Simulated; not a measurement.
# GeF2 (model cell, started as fluorite): a soft mode frozen in, part 2 of 3

Wanted: the energy along a soft mode of GeF2 (model cell, started as fluorite) and the structure at the end.

DFT PBEsol, scalar-relativistic, plane waves, PAW.

So far, highest frequency on the path or at a solved wavevector (cm⁻¹): step 2 (phonons on a q mesh) 376. Also lowest frequency on the path (cm⁻¹): step 2 -143.

The structure was built from a prototype and need not be the compound's stable phase.

**4. The mode frozen in, largest atomic shift 0.32 Å**

The atoms are moved along the unstable eigenvector, the largest shift by 0.32 Å, with the cell fixed.

Contents of input.yaml:

```yaml
crystal:
  lattice:
    - [0.0, 2.7266772251, 2.7266772251]
    - [-5.4533544502, 0.0, 0.0]
    - [0.0, -5.4533544502, 5.4533544502]
  atoms:
    - { symbol: Ge, position: [0.0, 1.0228299174, 1.0] }
    - { symbol: Ge, position: [0.0, -0.0228299174, 0.5] }
    - { symbol: Ge, position: [0.5, 0.4771700826, 0.25] }
    - { symbol: Ge, position: [0.5, 0.5228299174, 0.75] }
    - { symbol: F, position: [0.5, 0.7132632594, -0.0323550088] }
    - { symbol: F, position: [0.5, 0.7867367406, 0.5323550088] }
    - { symbol: F, position: [0.0, 0.2867367406, 0.2176449912] }
    - { symbol: F, position: [0.0, 0.2132632594, 0.7823550088] }
    - { symbol: F, position: [0.5, 0.2132632594, 0.0323550088] }
    - { symbol: F, position: [0.5, 0.2867367406, 0.4676449912] }
    - { symbol: F, position: [0.0, 0.7867367406, 0.2823550088] }
    - { symbol: F, position: [0.0, 0.7132632594, 0.7176449912] }
kpoints:
  mp_grid: { grid: [6, 4, 4] }
hamiltonian:
  xc: pbesol
scf:
  occupations: { method: gaussian, width: 0.02 }
output:
  forces: true
  stress: true
  eigenvalues: true
  write_density: true
  write_potential: true
  elf: true
  volumetric_format: npy
```

Started as:

```bash
$ dft run input.yaml --threads 4 --pin off --max-ram 7168MiB --backend cpu --events-out ev --progress --plain --runs-dir out
```

Numbers of over 12 decimals in the logs are rounded to 6 here.

Log:

```text
[...]
Crystal: 12 atoms, lattice volume = 162.178 Å³
Basis set: ecut = 420 eV, 3195 PW (Γ), exchange–correlation on 54×80×108 points (8 copies of the dense FFT grid, shifted against one another)
Bands: 68, of which v1, the nominal top of the filled ones, is band 56 counted from 1 (55 counted from 0)
Symmetry: 8 space group operations
[...]
k-points: 36 of 96
[...]
k-point 0: bands = [... 52 lower, 2.3717, 4.7262, 4.7696, 5.0305, 8.9350, 9.9092, 10.4913, 10.5654, ... 8 higher]
  k-point 1: bands = [... 52 lower, 2.6254, 4.1529, 5.0614, 5.0717, 9.2158, 9.9876, 10.3263, 10.6572, ... 8 higher]
  k-point 2: bands = [... 52 lower, 3.3629, 3.3629, 5.1286, 5.1286, 9.8037, 9.8037, 10.3159, 10.3159, ... 8 higher]
  k-point 35: bands = [... 52 lower, 4.8787, 4.8787, 4.8787, 4.8787, 10.1256, 10.1256, 10.1256, 10.1256, ... 8 higher]
[key lines of the parts left out:]
SCF converged after 8 iterations
Free energy (F): -23418.385866 eV
Fermi energy:    7.031811 eV
P = ⅓ Tr σ = 4.5024 GPa (45.024 kbar)
```

It took 9.6 s on 4 threads of Arm Neoverse V1, shared host; peak memory 0.71 GiB.

A gap read on the k-mesh alone can miss the band edges.

Numbers from this step:

| Property | Result |
| --- | --- |
| pressure | 4.502 GPa |
| gap on the k-mesh | 3.806 eV |
| energy from the undistorted cell | -37.56 meV/atom |

The energy, extrapolated to zero smearing, is -37.56 meV/atom against the undistorted cell.

**5. Energy along the mode, all amplitudes (two of the runs are shown above)**

An imaginary frequency means negative curvature, so the energy should fall and then rise again as anharmonic terms take over.

Numbers from this step:

```yaml
depth_at_the_lowest_point_sampled: 37.56 meV/atom
largest_atomic_shift_at_that_point: 0.32 Å
```

Table of energy from the parent by largest atomic shift:

```
largest atomic shift (Å)  energy from the parent (meV/atom)
                   0.000                                  0
                   0.040                             -0.833
                   0.080                              -3.30
                   0.140                              -9.78
                   0.220                              -22.2
                   0.320                              -37.6
                   0.450                              -28.4
                   0.600                                128
```

Displacement at unit largest shift by atom:

```
atom   x (Å)   y (Å)   z (Å)   size
 Ge1  -0.389   0.000   0.000  0.389
 Ge2   0.389   0.000   0.000  0.389
 Ge3   0.389   0.000   0.000  0.389
 Ge4  -0.389   0.000   0.000  0.389
  F5   0.626   0.551  -0.551  1.000
  F6  -0.626  -0.551   0.551  1.000
  F7  -0.626   0.551  -0.551  1.000
  F8   0.626  -0.551   0.551  1.000
  F9   0.626  -0.551   0.551  1.000
 F10  -0.626   0.551  -0.551  1.000
 F11  -0.626  -0.551   0.551  1.000
 F12   0.626   0.551  -0.551  1.000
```

The lowest of the steps tried is at 0.32 Å, 37.6 meV/atom below the parent; the bottom of the well need not coincide with a step.

**6. Relaxing from the distorted cell**

Starting from the lowest point found, all atoms and the cell are let go, so that strain and other modes of the same symmetry can join in.

input.yaml: that of step 4 with these lines changed.

```diff
@@ -23,3 +23,3 @@
 scf:
-  occupations: { method: gaussian, width: 0.02 }
+  occupations: { method: fixed }
 output:
@@ -28,5 +28,6 @@
   eigenvalues: true
-  write_density: true
-  write_potential: true
-  elf: true
-  volumetric_format: npy
+relax:
+  adjacent_minimum: "off"
+  f_tol: 0.002
+  max_steps: 120
+  cell: { stress_tol: 0.03 }
```

Log:

```text
[...]
Crystal: 12 atoms, lattice volume = 162.178 Å³
Basis set: ecut = 420 eV, 3195 PW (Γ), exchange–correlation on 54×80×108 points (8 copies of the dense FFT grid, shifted against one another)
Bands: 68, of which v1, the nominal top of the filled ones, is band 56 counted from 1 (55 counted from 0)
Symmetry: 8 space group operations
[...]
k-points: 36 of 96
[...]
SCF iter   1: F=—  HF=-23418.447978 eV  |F-HF|=—  |Δ(HF+E_count)|=         —  Δρ=1.48e-2  dr2=2.29e-1  ethr=1.77e-3  ⟨swp⟩=4.0  Hψ=7877  notcnv=0  defer=281
[...]
SCF iter   8: F=-23418.385866 eV  HF=-23418.385866 eV  |F-HF|=3.59e-8  |Δ(HF+E_count)|=   2.31e-7  Δρ=2.57e-6  dr2=1.26e-8  ethr=8.93e-11  ⟨swp⟩=9.2  Hψ=10492  notcnv=0
SCF 1 converged in 8 iterations: F = -23418.385866 eV  dr2 = 1.26e-8
[...]
relax step   1: F+E_penalty+E_count = -23418.38586604 eV  Δ(F+E_penalty+E_count) = +0.000e0 eV  max|allowed force component| = 3.056e-1 eV/Å  Δτ_max = 0.0000 Å  P = +4.502 GPa  Ω = 162.178 Å³  (8 SCF iters, dr2 threshold 1.00e-7 eV, accepted)
Crystal: 12 atoms, lattice volume = 175.141 Å³
Basis set: ecut = 420 eV, 3433 PW (Γ), exchange–correlation on 54×80×108 points (8 copies of the dense FFT grid, shifted against one another)
[...]
iter 1 solved again at ethr=6.91e-4 eV; its pass at ethr=3.10e-3 eV (dr2=7.74e-1 eV) is discarded
[...]
SCF iter   8: F=-23418.704568 eV  HF=-23418.704565 eV  |F-HF|=2.71e-6  |Δ(HF+E_count)|=   9.99e-6  Δρ=2.25e-5  dr2=7.62e-7  ethr=1.07e-9  ⟨swp⟩=8.0  Hψ=12225  notcnv=0
SCF 2 converged in 8 iterations: F = -23418.704568 eV  dr2 = 7.62e-7
[...]
relax step   2: F+E_penalty+E_count = -23418.70456764 eV  Δ(F+E_penalty+E_count) = -3.187e-1 eV  max|allowed force component| = 4.995e-1 eV/Å  Δτ_max = 0.1599 Å  P = -2.045 GPa  Ω = 175.141 Å³  energy of the carried Pulay correction = -5.108e-2 eV  (8 SCF iters, dr2 threshold 1.20e-6 eV, accepted)
Crystal: 12 atoms, lattice volume = 177.829 Å³
Basis set: ecut = 420 eV, 3497 PW (Γ), exchange–correlation on 54×80×108 points (8 copies of the dense FFT grid, shifted against one another)
[...]
SCF iter   8: F=-23418.844404 eV  HF=-23418.844404 eV  |F-HF|=7.78e-8  |Δ(HF+E_count)|=   1.86e-6  Δρ=1.73e-5  dr2=4.14e-7  ethr=1.07e-9  ⟨swp⟩=9.0  Hψ=10519  notcnv=0
SCF 3 converged in 8 iterations: F = -23418.844404 eV  dr2 = 4.14e-7
relax step   3: F+E_penalty+E_count = -23418.84440425 eV  Δ(F+E_penalty+E_count) = -1.398e-1 eV  max|allowed force component| = 6.794e-1 eV/Å  Δτ_max = 0.1103 Å  P = -3.282 GPa  Ω = 177.829 Å³  energy of the carried Pulay correction = -6.119e-2 eV  (8 SCF iters, dr2 threshold 1.20e-6 eV, accepted)
[... from here on, the SCF cycles and remarks between the steps are left out ...]
relax step   4: F+E_penalty+E_count = -23419.17203189 eV  Δ(F+E_penalty+E_count) = -3.276e-1 eV  max|allowed force component| = 6.795e-1 eV/Å  Δτ_max = 0.1949 Å  P = -3.535 GPa  Ω = 180.665 Å³  energy of the carried Pulay correction = -7.168e-2 eV  (8 SCF iters, dr2 threshold 1.20e-6 eV, accepted)
relax step   5: F+E_penalty+E_count = -23419.34129303 eV  Δ(F+E_penalty+E_count) = -1.693e-1 eV  max|allowed force component| = 3.626e-1 eV/Å  Δτ_max = 0.1094 Å  P = +0.854 GPa  Ω = 178.806 Å³  energy of the carried Pulay correction = -6.482e-2 eV  (8 SCF iters, dr2 threshold 1.20e-6 eV, accepted)
relax step   6: F+E_penalty+E_count = -23419.38375320 eV  Δ(F+E_penalty+E_count) = -4.246e-2 eV  max|allowed force component| = 1.055e-1 eV/Å  Δτ_max = 0.0582 Å  P = -0.353 GPa  Ω = 178.912 Å³  energy of the carried Pulay correction = -6.522e-2 eV  (7 SCF iters, dr2 threshold 1.20e-6 eV, accepted)
relax step   7: F+E_penalty+E_count = -23419.39706485 eV  Δ(F+E_penalty+E_count) = -1.331e-2 eV  max|allowed force component| = 4.807e-2 eV/Å  Δτ_max = 0.0254 Å  P = +0.215 GPa  Ω = 177.733 Å³  energy of the carried Pulay correction = -6.083e-2 eV  (6 SCF iters, dr2 threshold 1.20e-6 eV, accepted)
relax step   8: F+E_penalty+E_count = -23419.39910005 eV  Δ(F+E_penalty+E_count) = -2.035e-3 eV  max|allowed force component| = 6.082e-3 eV/Å  Δτ_max = 0.0114 Å  P = -0.103 GPa  Ω = 177.931 Å³  energy of the carried Pulay correction = -6.157e-2 eV  (6 SCF iters, dr2 threshold 7.66e-7 eV, accepted)
relax step   9: F+E_penalty+E_count = -23419.40116242 eV  Δ(F+E_penalty+E_count) = -2.062e-3 eV  max|allowed force component| = 1.339e-2 eV/Å  Δτ_max = 0.0062 Å  P = +0.022 GPa  Ω = 177.352 Å³  energy of the carried Pulay correction = -5.941e-2 eV  (6 SCF iters, dr2 threshold 4.75e-8 eV, rejected (line search))
relax step  10: F+E_penalty+E_count = -23419.40045247 eV  Δ(F+E_penalty+E_count) = -1.352e-3 eV  max|allowed force component| = 2.863e-3 eV/Å  Δτ_max = 0.0044 Å  P = +0.004 GPa  Ω = 177.605 Å³  energy of the carried Pulay correction = -6.035e-2 eV  (9 SCF iters, accepted)
relax step  11: F+E_penalty+E_count = -23419.40067346 eV  Δ(F+E_penalty+E_count) = -2.210e-4 eV  max|allowed force component| = 3.822e-4 eV/Å  Δτ_max = 0.0009 Å  P = +0.001 GPa  Ω = 177.548 Å³  energy of the carried Pulay correction = -6.014e-2 eV  (7 SCF iters, dr2 threshold 5.12e-10 eV, accepted)
relax step  12: F+E_penalty+E_count = -23419.58297625 eV  Δ(F+E_penalty+E_count) = -1.823e-1 eV  max|allowed force component| = 6.042e-3 eV/Å  Δτ_max = 0.0000 Å  P = +1.612 GPa  Ω = 177.548 Å³  stress off target by 2.24e0 GPa  SCF on the basis re-selected at this cell (its energy is not comparable with the rows above)  (9 SCF iters)
relax step  13: F+E_penalty+E_count = -23419.62317807 eV  Δ(F+E_penalty+E_count) = -4.020e-2 eV  max|allowed force component| = 1.554e-2 eV/Å  Δτ_max = 0.0383 Å  P = +0.611 GPa  Ω = 182.091 Å³  energy of the carried Pulay correction = -1.873e-2 eV  (6 SCF iters, dr2 threshold 1.20e-6 eV, accepted)
relax step  14: F+E_penalty+E_count = -23419.61306034 eV  Δ(F+E_penalty+E_count) = +1.012e-2 eV  max|allowed force component| = 6.720e-2 eV/Å  Δτ_max = 0.0574 Å  P = -0.109 GPa  Ω = 186.047 Å³  energy of the carried Pulay correction = -3.870e-2 eV  (7 SCF iters, dr2 threshold 1.20e-6 eV, accepted)
relax step  15: F+E_penalty+E_count = -23419.61054243 eV  Δ(F+E_penalty+E_count) = +2.518e-3 eV  max|allowed force component| = 2.150e-2 eV/Å  Δτ_max = 0.0246 Å  P = +0.032 GPa  Ω = 187.027 Å³  energy of the carried Pulay correction = -4.424e-2 eV  (7 SCF iters, dr2 threshold 2.82e-7 eV, accepted)
relax step  16: F+E_penalty+E_count = -23419.60864546 eV  Δ(F+E_penalty+E_count) = +1.897e-3 eV  max|allowed force component| = 9.130e-3 eV/Å  Δτ_max = 0.0042 Å  P = -0.010 GPa  Ω = 187.421 Å³  energy of the carried Pulay correction = -4.656e-2 eV  (5 SCF iters, dr2 threshold 3.61e-8 eV, accepted)
relax step  17: F+E_penalty+E_count = -23419.60668741 eV  Δ(F+E_penalty+E_count) = +1.958e-3 eV  max|allowed force component| = 3.798e-3 eV/Å  Δτ_max = 0.0052 Å  P = +0.004 GPa  Ω = 187.765 Å³  energy of the carried Pulay correction = -4.861e-2 eV  (7 SCF iters, dr2 threshold 5.21e-9 eV, accepted)
relax step  18: F+E_penalty+E_count = -23419.60736452 eV  Δ(F+E_penalty+E_count) = -6.771e-4 eV  max|allowed force component| = 9.885e-4 eV/Å  Δτ_max = 0.0016 Å  P = -0.006 GPa  Ω = 187.654 Å³  energy of the carried Pulay correction = -4.795e-2 eV  (7 SCF iters, dr2 threshold 9.02e-10 eV, accepted)
relax step  19: F+E_penalty+E_count = -23419.66580559 eV  Δ(F+E_penalty+E_count) = -5.844e-2 eV  max|allowed force component| = 1.835e-3 eV/Å  Δτ_max = 0.0000 Å  P = +0.159 GPa  Ω = 187.654 Å³  stress off target by 4.13e-1 GPa  SCF on the basis re-selected at this cell (its energy is not comparable with the rows above)  (9 SCF iters)
relax step  20: F+E_penalty+E_count = -23419.66908893 eV  Δ(F+E_penalty+E_count) = -3.283e-3 eV  max|allowed force component| = 2.872e-3 eV/Å  Δτ_max = 0.0156 Å  P = +0.052 GPa  Ω = 187.879 Å³  energy of the carried Pulay correction = -7.311e-4 eV  (6 SCF iters, dr2 threshold 4.27e-7 eV, accepted)
relax step  21: F+E_penalty+E_count = -23419.66749216 eV  Δ(F+E_penalty+E_count) = +1.597e-3 eV  max|allowed force component| = 6.394e-3 eV/Å  Δτ_max = 0.0113 Å  P = -0.029 GPa  Ω = 188.436 Å³  energy of the carried Pulay correction = -2.686e-3 eV  (6 SCF iters, dr2 threshold 3.83e-8 eV, accepted)
relax step  22: F+E_penalty+E_count = -23419.66773459 eV  Δ(F+E_penalty+E_count) = -2.424e-4 eV  max|allowed force component| = 9.803e-4 eV/Å  Δτ_max = 0.0034 Å  P = +0.001 GPa  Ω = 188.374 Å³  energy of the carried Pulay correction = -2.462e-3 eV  (7 SCF iters, dr2 threshold 3.35e-9 eV, accepted)
relax step  23: F+E_penalty+E_count = -23419.67188821 eV  Δ(F+E_penalty+E_count) = -4.154e-3 eV  max|allowed force component| = 1.148e-3 eV/Å  Δτ_max = 0.0000 Å  P = +0.017 GPa  Ω = 188.374 Å³  stress off target by 1.24e-1 GPa  SCF on the basis re-selected at this cell (its energy is not comparable with the rows above)  (8 SCF iters)
relax step  24: F+E_penalty+E_count = -23419.67313344 eV  Δ(F+E_penalty+E_count) = -1.245e-3 eV  max|allowed force component| = 7.572e-4 eV/Å  Δτ_max = 0.0071 Å  P = +0.006 GPa  Ω = 188.192 Å³  energy of the carried Pulay correction = +6.622e-4 eV  (7 SCF iters, dr2 threshold 3.84e-8 eV, accepted)
relax step  25: F+E_penalty+E_count = -23419.67287682 eV  Δ(F+E_penalty+E_count) = +2.566e-4 eV  max|allowed force component| = 5.443e-4 eV/Å  Δτ_max = 0.0038 Å  P = +0.002 GPa  Ω = 188.275 Å³  energy of the carried Pulay correction = +3.863e-4 eV  (8 SCF iters, accepted)
relax step  26: F+E_penalty+E_count = -23419.67254114 eV  Δ(F+E_penalty+E_count) = +3.357e-4 eV  max|allowed force component| = 8.434e-4 eV/Å  Δτ_max = 0.0000 Å  P = +0.003 GPa  Ω = 188.275 Å³  stress off target by 4.40e-2 GPa  SCF on the basis re-selected at this cell (its energy is not comparable with the rows above)  (6 SCF iters)
relax step  27: F+E_penalty+E_count = -23419.67292288 eV  Δ(F+E_penalty+E_count) = -3.817e-4 eV  max|allowed force component| = 1.053e-3 eV/Å  Δτ_max = 0.0042 Å  P = +0.000 GPa  Ω = 188.200 Å³  energy of the carried Pulay correction = +2.853e-4 eV  (7 SCF iters, dr2 threshold 4.85e-9 eV, accepted)
[...]
SCF iter   7: F=-23419.672807 eV  HF=-23419.672807 eV  |F-HF|=2.18e-11  |Δ(HF+E_count)|=  3.64e-12  Δρ=6.51e-8  dr2=5.09e-12  ethr=1.00e-12  ⟨swp⟩=4.0  Hψ=7381  notcnv=0
SCF 28 converged in 7 iterations: F = -23419.672807 eV  dr2 = 5.09e-12
relax step  28: F+E_penalty+E_count = -23419.67280744 eV  Δ(F+E_penalty+E_count) = +1.154e-4 eV  max|allowed force component| = 1.117e-3 eV/Å  Δτ_max = 0.0000 Å  P = -0.000 GPa  Ω = 188.200 Å³  stress off target by 2.06e-2 GPa  SCF on the basis re-selected at this cell (its energy is not comparable with the rows above)  (7 SCF iters)
[...]
SCF converged after 7 iterations
Free energy (F): -23419.672807 eV
[...]
Internal energy: -23419.672807 eV  (E = F + TS)
E sigma→0 (E₀):  -23419.672807 eV
Fermi energy:    3.200588 eV
[...]
--- Forces (eV/Å), atoms counted from 1 ---
  atom   1  Ge     0.00066337    -0.00086658     0.00086658
  atom   2  Ge    -0.00066337    -0.00086658     0.00086658
  atom   3  Ge    -0.00066337     0.00086658    -0.00086658
  atom   4  Ge     0.00066337     0.00086658    -0.00086658
  atom   5  F     -0.00111655    -0.00088127     0.00088127
  atom   6  F     -0.00063720     0.00012395    -0.00012395
  atom   7  F     -0.00063720    -0.00012395     0.00012395
  atom   8  F     -0.00111655     0.00088127    -0.00088127
  atom   9  F      0.00063720     0.00012395    -0.00012395
  atom  10  F      0.00111655    -0.00088127     0.00088127
  atom  11  F      0.00111655     0.00088127    -0.00088127
  atom  12  F      0.00063720    -0.00012395     0.00012395
  max |Σ_I F_I| component: 4.34e-19 eV/Å
--- Stress (GPa, compression-positive) ---
       -0.016221       0.000000      -0.000000
        0.000000       0.007832      -0.012727
        0.000000      -0.012727       0.007832
  P = ⅓ Tr σ = -0.0002 GPa (-0.002 kbar)
--- Band table (eV; the first three rows and the last of 36) ---
  k-point 0: bands = [... 52 lower, 0.6823, 1.7679, 2.7176, 3.2006, 7.6468, 8.4205, 8.9225, 9.0559, ... 8 higher]
  k-point 1: bands = [... 52 lower, 0.8629, 1.5775, 2.8731, 3.1822, 7.6585, 8.3948, 8.6049, 9.1503, ... 8 higher]
  k-point 2: bands = [... 52 lower, 1.2148, 1.2148, 3.0855, 3.0855, 7.8791, 7.8791, 8.9275, 8.9275, ... 8 higher]
  k-point 35: bands = [... 52 lower, 2.5580, 2.5580, 2.5580, 2.5580, 7.7604, 7.7604, 7.7604, 7.7604, ... 8 higher]
--- Relaxed structure (23 steps of the walk, 22 accepted, 5 SCFs on fresh bases) ---
  F+E_penalty+E_count = -23419.67280744 eV   max|allowed force component| = 1.117e-3 eV/Å   (the final SCF, on the basis selected at the relaxed cell)
  cell:  # Å, volume = 188.2000 Å³
    - [0, 2.979417, 2.979417]
    - [-5.122224, 0, 0]
    - [0, -6.165947, 6.165947]
  atoms:
    - { symbol: Ge, position: [0.0, 1.021956, 1.036860] }
    - { symbol: Ge, position: [0.0, -0.021956, 0.536860] }
    - { symbol: Ge, position: [0.500000, 0.478044, 0.213140] }
    - { symbol: Ge, position: [0.500000, 0.521956, 0.713140] }
    - { symbol: F, position: [0.500000, 0.727484, -0.117743] }
    - { symbol: F, position: [0.500000, 0.839721, 0.574723] }
    - { symbol: F, position: [0.0, 0.339721, 0.175277] }
    - { symbol: F, position: [0.0, 0.227484, 0.867743] }
    - { symbol: F, position: [0.500000, 0.160279, 0.074723] }
    - { symbol: F, position: [0.5, 0.272516, 0.382257] }
    - { symbol: F, position: [0.0, 0.772516, 0.367743] }
    - { symbol: F, position: [0.0, 0.660279, 0.675277] }
```

Wall time 4 min (4 threads); peak memory 0.79 GiB; 16 min of CPU time.

(Continued in part 3 of 3.)

[Logs are printed without paths, hosts, clocks, repeated set-up lines and the standing remarks that a program may print on its own settings, such as how far it seeks lower states.]

[Hosts, paths, dates, database ids (printed as entryN), source tags and the programs' standing remarks are cut or masked in the printed files.]
